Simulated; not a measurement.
# SnS2 (1T monolayer): the gap up the ladder of methods, part 2 of 2

What gap does each level of theory give for SnS2 (1T monolayer), and in what time?

Density functionals, hybrids and G0W0, plane waves, PAW. Known limits of the many-body steps: finite bands, screening cutoff and k mesh; no spin-orbit coupling in G0W0; screening cutoff under 40 eV in some runs.

So far. Step 3 (PBE+SOC on the 6×6×1 mesh): Over mesh and listed points the gap is 1.575 eV, from k = (0.150, 0.000, 0.000) to k = (0.500, 0.000, 0.000). The least direct gap found is 1.833 eV, at k = (0.500, 0.000, 0.000). On the 6×6×1 mesh alone the same run gives 1.579 eV, so that mesh misses an edge of PBE+SOC: 1.579 − 1.575 = +0.004 eV.

## 5. G0W0@PBE, 6×6×1 mesh, 450 empty bands, screening to 70 eV, PAW set soft_1 files

G0W0 replaces the xc potential by a self-energy built once from the orbitals of the start. Levels are corrected in the window of bands that the input names, at points of the mesh.

This step: G0W0 on PBE, plane waves, PAW; PAW set soft_1.

Input file input.yaml:

```yaml
crystal:
  lattice:
    - [3.6665370503, 0.0, 0.0]
    - [-1.8332685251, 3.1753142295, 0.0]
    - [0.0, 0.0, 29.1]
  atoms:
    - { symbol: Sn, position: [0.0, 0.0, 0.5] }
    - { symbol: S, position: [0.3333333333, 0.6666666667, 0.5509605656] }
    - { symbol: S, position: [0.6666666667, 0.3333333333, 0.4490394344] }
  periodic: [true, true, false]
kpoints:
  mp_grid: { grid: [6, 6, 1] }
hamiltonian:
  xc: pbe
  pseudopotentials: { kind: paw, paw: { folder: soft_1 } }
scf:
  occupations: { method: fixed }
  convergence: { dr2_threshold: 1.0e-10 }
gw:
  n_empty_bands: 450
  ecut_chi: 70.0
  qp_bands: [v2, c2]
  qp_kpoints: band_edges
  screening: { model: contour_deformation }
```

Launch:

```console
dft run input.yaml --threads 3 --pin off --max-ram 92160MiB --backend cuda --events-out ev --progress --plain --runs-dir out --devices 1 --max-vram 13GiB
```

Numbers of over 12 decimals in the logs are rounded to 6 here.

What it wrote:

```text
GPUs: using 1 of 1 available (devices: 1).
[...]
GPU FFT provider: cuFFT
GPU libraries: cuBLAS 13.8.2, cuFFT 12.4.0, cuSOLVER 12.3.4
Crystal: 3 atoms, lattice volume = 338.794 Å³
Basis set: ecut = 420 eV, 6577 PW (Γ)
Bands: 17, of which v1, the nominal top of the filled ones, is band 13 counted from 1 (12 counted from 0)
Symmetry: 12 space group operations
[...]
k-points: 7 of 36
[...]
1    15     -2.0745    -7.8058    -3.7603   -12.2593  0.7752    -1.3723    -1.3813  root
[...]
6    12     -7.4118   -17.7225     2.2853   -14.7857  0.7179    -8.0775    -8.0633  root
     6    13     -7.4118   -17.7225     2.2853   -14.7857  0.7179    -8.0775    -8.0633  root
     6    14     -4.1043   -11.1423    -3.2148   -15.2340  0.7501    -3.2086    -3.2273  root
     6    15     -0.6364    -7.7876    -4.0478   -12.6443  0.7710     0.1932     0.1725  root
[key lines of the parts left out:]
SCF converged after 11 iterations
Free energy (F): -7829.543262 eV
Fermi energy:    -6.770367 eV
```

Elapsed: 23 s, on 1 × NVIDIA H100 80GB HBM3 (shared by 6 runs) with 3 threads of AMD EPYC 7R13 (Zen 3), shared host; peak memory 1.8 GiB.

Numbers from this step:

* bands summed: 463
* plane waves in the screening matrix: 477
* G0W0 gap over the corrected points: 2.857 eV
* k of the valence top: 0, 0.1667, 0
* k of the conduction bottom: 0, -0.5, 0
* starting gap on the mesh: 1.576 eV
* Z at the valence top: 0.7315
* Z at the conduction bottom: 0.7670
* least direct G0W0 gap over the corrected points: 3.149 eV

Over all 7 irreducible mesh points the G0W0 gap is 2.857 eV, from k = (0.000, 0.167, 0.000) to k = (0.000, -0.500, 0.000). The PBE gap of this run on the mesh is 1.576 eV. The two states that bound the G0W0 gap lie that far apart at the start, so the correction of the gap is 2.857 − 1.576 = +1.281 eV.

## 6. The ladder

Each gap is the least one over the points named; times are wall times on shared hosts, not benchmarks. A G0W0 time includes the run's own self-consistent start. Runs with listed points see these and the mesh alone, so an edge that moves elsewhere is missed. Rows marked * are further runs, not shown as steps, whose inputs differ from the G0W0 step on the same start in the columns given; solver thresholds can differ too. Symmetry makes (0.500, 0.000, 0.000) and (0.000, -0.500, 0.000) one point.

```tsv
level	mesh	files, cutoff	bands summed, screening	points	gap (eV)	valence top	conduction bottom	least direct gap (eV)	time
PBE	6×6×1	soft_1 PAW, 420 eV	-	mesh and path	1.572	(0.150, 0.000, 0.000)	(0.500, 0.000, 0.000)	1.831	9.3 s
PBE+SOC	6×6×1	soft_1 PAW, 420 eV	-	mesh and listed points	1.575	(0.150, 0.000, 0.000)	(0.500, 0.000, 0.000)	1.833	11 s
HSE06	6×6×1	soft_1 PAW, 420 eV	-	mesh and listed points	2.392	(0.150, 0.000, 0.000)	(0.500, 0.000, 0.000)	2.681	24 s
G0W0@PBE*	6×6×1	soft_1 PAW, 420 eV	193, 38 eV	all 7 irreducible mesh points	2.864	(0.000, 0.167, 0.000)	(0.000, -0.500, 0.000)	3.173	16 s
G0W0@PBE	6×6×1	soft_1 PAW, 420 eV	463, 70 eV	all 7 irreducible mesh points	2.857	(0.000, 0.167, 0.000)	(0.000, -0.500, 0.000)	3.149	23 s
```

## 7. What came out

| Quantity | Value |
| --- | --- |
| PBE, over mesh and path | 1.572 eV |
| PBE+SOC, over mesh and listed points | 1.575 eV |
| HSE06, over mesh and listed points | 2.392 eV |
| G0W0@PBE (463 bands, 6×6×1), over all 7 irreducible mesh points | 2.857 eV |
| known limits | finite bands, screening cutoff and k mesh; no spin-orbit coupling in G0W0; screening cutoff under 40 eV in some runs |

The rows run from 1.572 eV (PBE) to 2.864 eV (G0W0@PBE (193 bands, 6×6×1)). They differ in bands and screening cutoff of G0W0 and the points over which the gap was sought as well as in level, so only pairs that share these are like for like. PBE+SOC against PBE: 1.575 − 1.572 = +0.003 eV, with the same mesh, set of files (read in its fully relativistic form for the spin-orbit run) and cutoff, and both edges at the same k points. The spin-orbit run sees mesh and listed points alone, so its gap is an upper bound: the coupling can move an edge off these points, and the change over the zone, its sign included where it is small, is not known. HSE06 against PBE: 2.392 − 1.572 = +0.820 eV, with the same mesh, files and cutoff, and both edges at the same k points. G0W0@PBE (463 bands, 6×6×1) moves the gap of its own start on the mesh by 2.857 − 1.576 = +1.281 eV, between the same two levels. Over mesh and path, PBE puts the valence top at k = (0.150, 0.000, 0.000), where no G0W0 correction was computed. The G0W0 gap over the whole zone is therefore not known from this run; at its settings it can only be equal to or under the 2.857 eV found, and no correction is carried over from another point. For the start itself the gap is 1.572 eV over mesh and path and 1.576 eV on the mesh of the G0W0 run. What spin-orbit coupling does to the G0W0 levels was not computed, so no sum with the G0W0 gap is formed. For G0W0@PBE: from 193 bands and 38 eV to 463 bands and 70 eV the gap moves by 2.857 − 2.864 = −0.007 eV; bands and screening cutoff rise together, so their parts are not told apart. Two runs can't test a law of convergence, so the limit is not known. The G0W0 runs are scalar-relativistic. No pair of G0W0 runs that differ in the mesh alone is shown (6×6×1 is a supercell whose nearest images lie 22 Å apart), so the error from the mesh is not known here. G0W0 is shown with one set of atomic data (soft_1 PAW), so the error from the files is not known here. A screening cutoff under 40 eV is crude: G0W0@PBE with 193 bands at 38 eV.

[Paths, hosts, dates, memory and timing lines, banners, echoed tables and standing remarks are left out of the program output.]

[Logs are printed without paths, hosts, clocks, repeated set-up lines and the standing remarks that a program may print on its own settings, such as how far it seeks lower states.]

[Runs of the session that timed out or met a known fault of the program may be left out.]

[Cells called generated may have been cut or substituted from an entry of the Crystallography Open Database or the Materials Project.]

[Hosts, paths, dates, database ids (printed as entryN), source tags and the programs' standing remarks are cut or masked in the printed files.]
